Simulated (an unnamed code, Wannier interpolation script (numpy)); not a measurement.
**Turning the moments of 2H NiI2 monolayer**

The moments of 2H NiI2 monolayer are set along different axes. Does the Hall vector follow them, and does its size change?

Program: the unnamed code. Level of theory: PBE, plane waves, spinors with spin–orbit coupling; Wannier interpolation. Results are calculated unless marked as measured.

### Step 1. The structure

The cell holds 3 atoms: 1 Ni and 2 I. Its edges and angles: a = 3.351 Å, b = 3.351 Å, c = 16.410 Å, α = 90.0°, β = 90.0°, γ = 120.0°. own sheet built from covalent radii, 13 A of vacuum; start for a relaxation. Vacuum lies along c.

 

### Step 2. Coarse relaxation

The built sheet is only a guess, so atoms and in-plane cell are relaxed first, cheaply: no spin–orbit coupling and a coarse mesh. The height of the cell is held.

File input.yaml:

```yaml
crystal:
  lattice:
    - [3.35062, 0.0, 0.0]
    - [-1.67531, 2.901722, 0.0]
    - [0.0, 0.0, 16.41]
  atoms:
    - { symbol: Ni, position: [0.0, 0.0, 0.5], spin: 2.0 }
    - { symbol: I, position: [0.33333333, 0.66666667, 0.60378827] }
    - { symbol: I, position: [0.33333333, 0.66666667, 0.39621173] }
magnetization:
  spin_polarized: true
kpoints:
  mp_grid: { grid: [6, 6, 1] }
scf:
  occupations: { method: fermi_dirac, width: 0.05 }
  max_iter: 100
hamiltonian:
  xc: pbe
relax:
  adjacent_minimum: "off"
  f_tol: 0.05
  max_steps: 40
  cell: { fix: [c, alpha, beta] }
```

Launch:

```bash
> dft run input.yaml --threads 4 --pin off --max-ram 10240MiB --backend cpu --events-out ev --progress --plain --runs-dir out
```

Numbers of over 12 decimals in the logs are rounded to 6 here.

The program printed:

```text
Engine: dft, aarch64-unknown-linux-gnu
Pseudopotentials: kind: paw
Pseudopotential: Ni, paw, valence charge 18, recommended cutoff 420 eV (normal), Ni.paw
Pseudopotential: I, paw, valence charge 17, recommended cutoff 420 eV (normal), I.paw
Functional definition: PBE
  parameter kappa = 0.804
  parameter beta = 0.066725
[...]
cell:  # Å, volume = 209.6684 Å³
    - [3.841022, 0, 0]
    - [-1.920511, 3.326423, 0]
    - [0, 0, 16.41]
  atoms:
    - { symbol: Ni, position: [3.7007434429898756e-17, 3.2895496857430816e-17, 0.5] }
    - { symbol: I, position: [0.333333, 0.666667, 0.603647] }
    - { symbol: I, position: [0.333333, 0.666667, 0.396353] }
[key lines of the parts left out:]
SCF converged after 12 iterations
Magnetization: 1.9937 μB (26.9969 up, 25.0031 down)
Free energy (F): -20865.122656 eV
Fermi energy:    0.506422 eV
P = ⅓ Tr σ = -0.0018 GPa (-0.018 kbar)
```

Wall time 36 s (4 threads of Arm Neoverse N1, shared host); peak memory 0.55 GiB.

Step by step:

| step | energy less that of the first step (eV) | largest force component (eV/Å) | pressure (GPa) | volume (Å³) |
| --- | --- | --- | --- | --- |
| 1 | 0.0000 | 1.1621 | 6.59 | 159.55 |
| 2 | -0.6067 | 0.1124 | 2.54 | 175.47 |
| 3 | -0.8545 | 0.2294 | 1.32 | 192.27 |
| 4 | -0.9177 | 0.0411 | -0.06 | 205.46 |
| 5 | -0.9184 | 0.0078 | -0.02 | 204.29 |
| 6* | -0.9492 | 0.0097 | 0.31 | 204.29 |
| 7 | -0.9562 | 0.0039 | 0.11 | 207.93 |
| 8 | -0.9568 | 0.0017 | 0.00 | 209.67 |
| 9* | -0.9572 | 0.0017 | 0.00 | 209.67 |

Relaxation steps marked * repeat the geometry before them on a plane-wave basis chosen anew for their cell, so energy and pressure can jump there.

The run keeps the 12 symmetry operations that it works with, so distortions that break them were not tested.

| cell as run | before | after | change |
| --- | --- | --- | --- |
| a (Å) | 3.351 | 3.841 | +14.6 % |
| b (Å) | 3.351 | 3.841 | +14.6 % |

Final coordinates:

```cif
data_structure
_symmetry_space_group_name_H-M 'P 1'
_symmetry_Int_Tables_number 1
_cell_length_a 3.8410
_cell_length_b 3.8410
_cell_length_c 16.4100
_cell_angle_alpha 90.000
_cell_angle_beta 90.000
_cell_angle_gamma 120.000
_cell_volume 209.67
loop_
_atom_site_label
_atom_site_type_symbol
_atom_site_fract_x
_atom_site_fract_y
_atom_site_fract_z
_atom_site_occupancy
Ni1 Ni 0.00000 0.00000 0.50000 1
I2 I 0.33333 0.66667 0.60365 1
I3 I 0.33333 0.66667 0.39635 1
```

### Step 3. Relaxation

A finer mesh and a tighter force limit carry the relaxation on; a new start also renews the basis for the changed cell.

input.yaml, the sections that differ from step 2:

```yaml
crystal:
  lattice:
    - [3.841022342, 0.0, 0.0]
    - [-1.920511171, 3.3264229246, 0.0]
    - [0.0, 0.0, 16.41]
  atoms:
    - { symbol: Ni, position: [0.0, 0.0, 0.5], spin: 2.0 }
    - { symbol: I, position: [0.3333333333, 0.6666666667, 0.6036468518] }
    - { symbol: I, position: [0.3333333333, 0.6666666667, 0.3963531482] }
kpoints:
  mp_grid: { grid: [7, 7, 1] }
relax:
  adjacent_minimum: "off"
  f_tol: 0.01
  max_steps: 60
  cell: { fix: [c, alpha, beta] }
# magnetization, scf, hamiltonian: as in step 2
```

The program printed:

```text
[...]
Crystal: 3 atoms, lattice volume = 209.668 Å³
Basis set: ecut = 420 eV, 4099 PW (Γ), exchange–correlation on 54×54×240 points (8 copies of the dense FFT grid, shifted against one another)
Bands: 33, of which v1, the nominal top of the filled ones, is band 26 counted from 1 (25 counted from 0)
Symmetry: 12 space group operations
[...]
--- Relaxed structure (1 steps of the walk, 1 accepted, 1 SCFs on fresh bases) ---
[...]
cell:  # Å, volume = 209.6684 Å³
    - [3.841022, 0.0, 0.0]
    - [-1.920511, 3.326423, 0.0]
    - [0.0, 0.0, 16.41]
  atoms:
    - { symbol: Ni, position: [0.0, -2.8783559898885975e-17, 0.5] }
    - { symbol: I, position: [0.333333, 0.666667, 0.6036468518] }
    - { symbol: I, position: [0.333333, 0.666667, 0.3963531482] }
[key lines of the parts left out:]
SCF converged after 11 iterations
Magnetization: 1.9955 μB (26.9977 up, 25.0023 down)
Free energy (F): -20865.122853 eV
Fermi energy:    0.517212 eV
P = ⅓ Tr σ = -0.0046 GPa (-0.046 kbar)
```

Run time: 13 s. Hardware: 4 threads; peak memory 0.56 GiB.

Little changed from the start: no atom moved by 0.005 Å and no cell edge by 0.1 %.

The relaxations use PAW potentials, the runs below norm-conserving ones.

### Step 4. The state with spin–orbit coupling, the unnamed code

Anomalous and spin Hall currents need spin–orbit coupling here, so the states are spinors from the start. The run fixes the density and the energy scale for the windows of the Wannier step. With the coupling on, the direction of the moments lowers the symmetry and decides which components may be finite. A path through the zone is solved too, as a test for the model.

Starting order: parallel moments, majority spin along (0.00, 0.00, 1.00).

File input.yaml:

```yaml
crystal:
  lattice:
    - [3.841022342, 0.0, 0.0]
    - [-1.920511171, 3.3264229246, 0.0]
    - [0.0, 0.0, 16.41]
  atoms:
    - { symbol: Ni, position: [0.0, 0.0, 0.5], spin: 2.0, spin_axis: [0.0, 0.0, 1.0] }
    - { symbol: I, position: [0.3333333333, 0.6666666667, 0.6036468518] }
    - { symbol: I, position: [0.3333333333, 0.6666666667, 0.3963531482] }
kpoints:
  mp_grid: { grid: [6, 6, 1] }
  band_path:
    path:
      - [0.0, 0.0, 0.0]
      - [0.5, 0.0, 0.0]
      - [0.3333333333, 0.3333333333, 0.0]
      - [0.0, 0.0, 0.0]
    npoints: 15
scf:
  occupations: { method: fermi_dirac, width: 0.05 }
  n_extra_bands: 6
  max_iter: 120
hamiltonian:
  xc: pbe
  pseudopotentials: { kind: nc_fr }
magnetization:
  noncollinear: true
  spin_orbit: true
basis:
  ecutwfc: 1070.0
output:
  write_bands: true
  eigenvalues: true
checkpoint:
  write: ck
```

The program printed:

```text
Warning: basis.ecutwfc = 1070 eV is below the records' recommended 1333.357926 eV, and the density's cutoff is lower with it unless basis.ecutrho_ratio is high enough to keep the records' density cutoff: compare with a run at a higher cutoff
[...]
Crystal: 3 atoms, lattice volume = 209.668 Å³
Basis set: ecut = 1070 eV, 16617 PW (Γ)
[...]
k-point 0: bands = [... 28 lower, -0.1697, -0.0525, -0.0347, 0.0002, 0.3286, 0.5580, 2.8090, 2.9425, ... 2 higher]
  k-point 1: bands = [... 28 lower, -0.7138, -0.4489, -0.4006, -0.2424, -0.1436, 0.3478, 3.5696, 3.7297, ... 2 higher]
  k-point 2: bands = [... 28 lower, -1.0835, -0.7990, -0.6305, -0.5753, 0.0218, 0.3560, 2.8813, 3.0780, ... 2 higher]
  k-point 9: bands = [... 28 lower, -1.2633, -1.0121, -0.6308, -0.5916, -0.0975, 0.3991, 3.0685, 3.0972, ... 2 higher]
[key lines of the parts left out:]
SCF converged after 16 iterations
Magnetization: |M| = 1.8710 μB,  M = (-0.0000, +0.0000, +1.8710) μB
Free energy (F): -5269.324713 eV
Fermi energy:    -0.206249 eV
```

Elapsed: 2.9 min, on 4 threads; peak memory 2.6 GiB.

Read from the output:

* Fermi energy: -0.2062 eV
* magnetization: 1.871 μB

The run ends ferromagnetic, in the typed pattern.

The cutoff lies under the one recommended for these potentials, to save time; total energies need not be converged at it.

### Step 5. Topological invariants

The run restarts from the converged density, follows the filled states over planes of the zone, and reads parities where the symmetry of the state allows it.

input.yaml, the sections that differ from step 4:

```yaml
kpoints:
  mp_grid: { grid: [6, 6, 1] }
checkpoint:
  read: ck
output:
  topological_invariants: true
# crystal, scf, hamiltonian, magnetization, basis: as in step 4
```

The program printed:

```text
[...]
Crystal: 3 atoms, lattice volume = 209.668 Å³
Basis set: ecut = 1070 eV, 16617 PW (Γ)
Bands: 38, of which v1, the nominal top of the filled ones, is band 32 counted from 1 (31 counted from 0)
Symmetry: 6 space group operations + 6 with time reversal
[...]
k-points: 10 of 36 (time reversal used)
[...]
smallest direct gap kept (no minimum is searched for): 8.10e-4 eV, known to 5.1e-3 eV, at k = (0.1406, 0.0938, 0.0000) in reciprocal vectors
  plane       C
  k3 = 0      –   in a cell that reaches it, or an image of one, bands 32 and 33 are not found separated: smallest gap kept 8.10e-4 eV, known to 5.1e-3 eV, at k = (0.1406, 0.0938, 0.0000) in reciprocal vectors
[key lines of the parts left out:]
Converged-ψ floor refinement (derivative, response, wavefunction or occupation consumer): ⟨swp⟩=8.2  Hψ=1768  notcnv=0
SCF converged after 3 iterations
Magnetization: |M| = 1.8710 μB,  M = (-0.0000, +0.0000, +1.8710) μB
Free energy (F): -5269.324713 eV
Fermi energy:    -0.206272 eV
```

Wall time 2.5 min (4 threads); peak memory 2.6 GiB.

Planes of the zone:

| normal | place | result |
| --- | --- | --- |
| b3 | centre | bands touch or are unresolved |

The lowest 32 bands and the next ones touch, or come too close for this mesh to tell, so no index of the whole zone is read.

### Step 6. Wannier functions

The dense sums are done on a tight-binding model made from this coarse mesh. The frozen window covers the Fermi energy, where the model has to be best; the outer window reaches high to give the trial orbitals states to project on.

Trial orbitals: Ni 4s, Ni 3d, I 5s and I 5p (28 spinor functions). The windows are counted from the Fermi energy of the run before: outer to 10.0 eV above it, frozen to 2.2 eV.

input.yaml, the sections that differ from step 5:

```yaml
checkpoint:
  read: ck
  post_process_only: true
output:
  wannier:
    kmesh: [4, 4, 1]
    projections:
      - { species: Ni, l: s, shell: 4 }
      - { species: Ni, l: d, shell: 3 }
      - { species: I, l: s, shell: 5 }
      - { species: I, l: p, shell: 5 }
    seedname: w
    disentanglement:
      window: [-14.14, 9.79]
      frozen_window: [-14.14, 1.97]
      conv_tol: 1.0e-07
      mix: 0.5
    minimise: true
    conv_tol: 1.0e-05
    max_iter: 1500
    write_tb: true
    ahc: { kmesh: [16, 16, 1], sigma_tolerance_s_per_cm: 10.0 }
# crystal, kpoints, scf, hamiltonian, magnetization, basis: as in step 5
```

The program printed:

```text
[...]
Crystal: 3 atoms, lattice volume = 209.668 Å³
Basis set: ecut = 1070 eV, 16617 PW (Γ)
Bands: 38, of which v1, the nominal top of the filled ones, is band 32 counted from 1 (31 counted from 0)
Symmetry: 6 space group operations + 6 with time reversal
[...]
k-points: 10 of 36 (time reversal used)
Projection manifold: j_resolved (fully-relativistic pseudo-atomic orbitals)
[...]
WARN: <dir> 236 periodic images of 228 elements of H(R) lie 4.88e-4 to 1.95e-3 Å beyond their element's nearest image, near the 9.77e-4 Å window within which an element is shared among its images; whether they share it moves the interpolated H(k) by 6.8e-2 eV (Frobenius norm, root mean square over the Brillouin zone); at the model's own mesh points H(k) does not change
[key lines of the parts left out:]
Magnetization: |M| = 1.8710 μB,  M = (-0.0000, -0.0000, +1.8710) μB
Free energy (F): -5269.324713 eV
Fermi energy:    -0.206249 eV
```

Elapsed: 2.1 min, on 4 threads; peak memory 2.2 GiB.

This step gave:

```yaml
gauge_invariant_spread: 29.82 Å²
total_spread: 35.57 Å²
line_searches_of_the_spread: 53
subspace_iterations: 35
```

The run warns that some states missed the solver's threshold; the test on the path below shows whether that reached the model.

### Step 7. Berry-phase sums

Now the model is summed over the zone. Several meshes show the convergence; the finer ones use the symmetry of the state to skip equivalent points.

A script picks the subspace from the projections, lowers the spread by a short descent, and takes spin and orbital operators from the orthonormalised projections. Pairs of states closer than 0.02 eV are damped in the spin and orbital sums (the key broadening serves the optics alone). Meshes are rounded to multiples of the Wannier mesh, and the results are averaged over the point group, which imposes its zeros and equalities. The tops of the windows are set anew from the energies on the Wannier mesh. The cell holds 16.4 Å along the normal, vacuum included. Logs give S/cm of that cell; tables and results give the sheet's conductance, and components with a current or field along the normal have no meaning. The axis is that of the majority spin, which the programs print as a positive magnetization.

File berry.in:

```
seed = w
model = projections
fermi_energy = -0.20625
temperature = 100
threads = 4
electrons = 24
moments = -0.000 0.000 1.114  0.000 -0.000 0.195  0.000 -0.000 0.195
meshes = 48 48 1  104 104 1  156 156 1
reduce_mesh = true
outer_window = -14.14 9.14
frozen_window = -14.14 2.22
subspace_iterations = 15
spread_steps = 150
start = atomic
broadening = 0.1
plane = -0.5 -0.5 -0.0  1 0 0  0 1 0
plane_points = 61
node_window = 0.2
node_mesh = 14
tight_binding_limit = true
bands_file = bands.tsv
path = 0 0 0  0.5 -0 0  0.33333333 0.33333333 0  0 0 0
check_window = 1.5
```

Launch:

```bash
> python berry.py berry.in
```

The program printed:

```text
Wannier interpolation of Berry-phase quantities

 bands 58, functions 28, k-points 16 (4 4 1), neighbours 8
 states in the outer window: 46 to 49; frozen: 26 to 27
 subspace: Omega_I = 30.3252 A^2 after 15 iterations; least singular value of the projections 5.21e-01; spread descent 150 steps; share on the trial orbitals 0.9916
 total spread 36.2684 A^2
   n      centre (A)                     spread (A^2)
   1    0.0003    0.0001    8.2050     3.0717
   2    0.0000    0.0007    8.2050     2.8482
   3    0.0002    0.0001    8.2050     0.5334
   4    0.0000    0.0002    8.2050     0.5789
   5   -0.0001   -0.0024    8.2050     0.4850
   6    0.0000   -0.0039    8.2050     0.5708
[...]
sums are averaged over 12 operations of the point group (6 with time reversal)
 Fermi level of the model for 24 electrons at 100 K: -0.1890 eV (+17 meV from the typed one)

 bands on the path within 1.5 eV of the Fermi level: miss against the run's own, r.m.s. 14.1 meV, largest 55 meV (814 levels)
 model ready after 5 s

 anomalous Hall conductivity at the Fermi level (S/cm)
   mesh            T = 0: yz          zx          xy    |  T: yz          zx          xy       seconds   points summed
   48   48    1          0.0         0.0       155.0  |         0.0         0.0       154.3       1.7      2304
  104  104    1          0.0         0.0       163.3  |         0.0         0.0       159.1       1.5      2016
  156  156    1          0.0         0.0       162.3  |         0.0         0.0       159.3       3.3      4384
 mesh 48 48 1: spin Hall z:xy x:yz y:zx      85.4      -8.9     -13.6; orbital     263.6     -98.1      84.4; Nernst   0.000   0.000  -0.365
 mesh 104 104 1: spin Hall z:xy x:yz y:zx      87.0      -8.9     -13.5; orbital     266.8     -98.5      82.1; Nernst   0.000   0.000  -0.292
 mesh 156 156 1: spin Hall z:xy x:yz y:zx      87.1      -8.9     -13.5; orbital     266.6     -98.5      82.3; Nernst   0.000   0.000  -0.301
 without the off-diagonal position elements, mesh 104 104 1, at T:         0.0         0.0       157.3
 largest part removed by the averaging on the shifted mesh 48 48 1 (noise of model and mesh): ahc 0, shc 24, ohc 102

 at the Fermi level, T = 100 K: states below 24.000, density of states 3.497 /eV a cell
 anomalous Nernst conductivity yz zx xy (A/(m K)):     0.000     0.000    -0.301
 plasma energies xx yy zz (eV):    1.303    1.303    0.000
 spin moment of the model (muB):    0.000    0.000    1.927
 orbital moment about the atoms (muB):   0.0000   0.0000   0.1470
 spin Hall conductivity ((hbar/e) S/cm); rows current, columns field
   x         0.0        0.0        0.0
             0.0        0.0       -8.9
             0.0       13.5        0.0
   y         0.0        0.0        8.9
             0.0        0.0        0.0
           -13.5        0.0        0.0
   z         0.0       87.1        0.0
           -87.1        0.0        0.0
             0.0        0.0        0.0
 orbital (atom-centred) Hall conductivity ((hbar/e) S/cm); rows current, columns field
   x         0.0        0.0        0.0
             0.0        0.0      -98.5
             0.0      -82.3        0.0
   y         0.0        0.0       98.5
             0.0        0.0        0.0
            82.3        0.0        0.0
   z         0.0      266.6        0.0
          -266.6        0.0        0.0
             0.0        0.0        0.0
[...]
curvature map on 61 x 61 points: largest |Omega| x y z (A^2)        0.9        0.9       39.9

 touching points of neighbouring bands within 0.2 eV: 0 found (1 s; the search isn't exhaustive)
    k (fractional)              lower band  E-EF (eV)  Chern number

 done after 16 s
```

It took 16 s on 4 threads; peak memory 0.13 GiB; 41 s of CPU time.

The model follows the run's bands within 1.5 eV of the Fermi energy to 14 meV r.m.s. and 55 meV at worst, inside the 50 and 400 meV that were set as limits.

On the meshes from coarse to fine the Hall conductance at 100 K reads 0.654, 0.674 and 0.675 e²/h. The last step changes it by under 1 %, so at the Fermi energy the sum has settled for this model.

On the meshes from coarse to fine the spin Hall component z:xy at 100 K reads 0.362, 0.369 and 0.369 (hbar/e) e²/h. The last step changes it by under 1 %, so at the Fermi energy the sum has settled for this model.

T = 100 K, mesh [156, 156, 1]. The anomalous Hall conductivity, xy by shift of the Fermi energy, zero at the neutral filling:

| shift of the Fermi energy (eV) | anomalous Hall conductivity, xy (e²/h) |
| --- | --- |
| -1.50 | -0.297 |
| -1.40 | -0.503 |
| -1.30 | 0.035 |
| -1.20 | 0.142 |
| -1.10 | -0.411 |
| -1.00 | -0.619 |
| -0.90 | -1.19 |
| -0.80 | -1.12 |
| -0.65 | 0.87 |
| -0.55 | -0.311 |
| -0.45 | -0.953 |
| -0.35 | -0.395 |
| -0.25 | -0.069 |
| -0.15 | 0.151 |
| -0.05 | 0.481 |
| 0.00 | 0.675 |
| 0.05 | 0.948 |
| 0.15 | 1.20 |
| 0.25 | 1.10 |
| 0.35 | 0.976 |
| 0.45 | 0.804 |
| 0.55 | 0.185 |
| 0.65 | 0.036 |
| 0.80 | 0 |
| 0.90 | 0 |
| 1.00 | 0 |
| 1.10 | 0 |
| 1.20 | 0 |
| 1.30 | 0 |
| 1.40 | 0 |
| 1.50 | 0 |

T = 100 K, mesh [156, 156, 1]. Spin Hall conductivity, z:xy against shift of the Fermi energy, zero at the neutral filling:

| shift of the Fermi energy (eV) | spin Hall conductivity, z:xy ((hbar/e) e²/h) |
| --- | --- |
| -1.50 | 0.162 |
| -1.40 | 0.237 |
| -1.35 | -0.055 |
| -1.25 | -0.312 |
| -1.20 | -0.046 |
| -1.10 | 0.267 |
| -1.00 | 0.36 |
| -0.95 | 0.367 |
| -0.85 | 0.527 |
| -0.75 | 0.339 |
| -0.70 | 0.364 |
| -0.60 | 0.209 |
| -0.55 | 0.615 |
| -0.45 | 1.10 |
| -0.35 | 0.825 |
| -0.30 | 0.698 |
| -0.20 | 0.425 |
| -0.10 | 0.274 |
| -0.05 | 0.282 |
| 0.00 | 0.369 |
| 0.05 | 0.489 |
| 0.10 | 0.593 |
| 0.20 | 0.573 |
| 0.30 | 0.517 |
| 0.35 | 0.488 |
| 0.45 | 0.415 |
| 0.55 | 0.089 |
| 0.60 | 0.045 |
| 0.70 | -0.009 |
| 0.75 | -0.011 |
| 0.85 | -0.01 |
| 0.95 | -0.01 |
| 1.00 | -0.01 |
| 1.10 | -0.01 |
| 1.20 | -0.01 |
| 1.25 | -0.01 |
| 1.35 | -0.01 |
| 1.40 | -0.01 |
| 1.50 | -0.01 |

(Part 1 of 2 ends here.)

[Logs and program files are shortened in this print: banners, set-up blocks, solver, clock and traceback lines can be left out without a mark of their own.]

[Logs are printed without paths, hosts, clocks, repeated set-up lines and the standing remarks that a program may print on its own settings, such as how far it seeks lower states.]

[Hosts, paths, dates, database ids (printed as entryN), source tags and the programs' standing remarks are cut or masked in the printed files.]

[Where a cell is said to come from a database of computed structures, the database is the Materials Project.]

[Lattice constants of own cells that a recipe calls measured were typed without a cited source.]
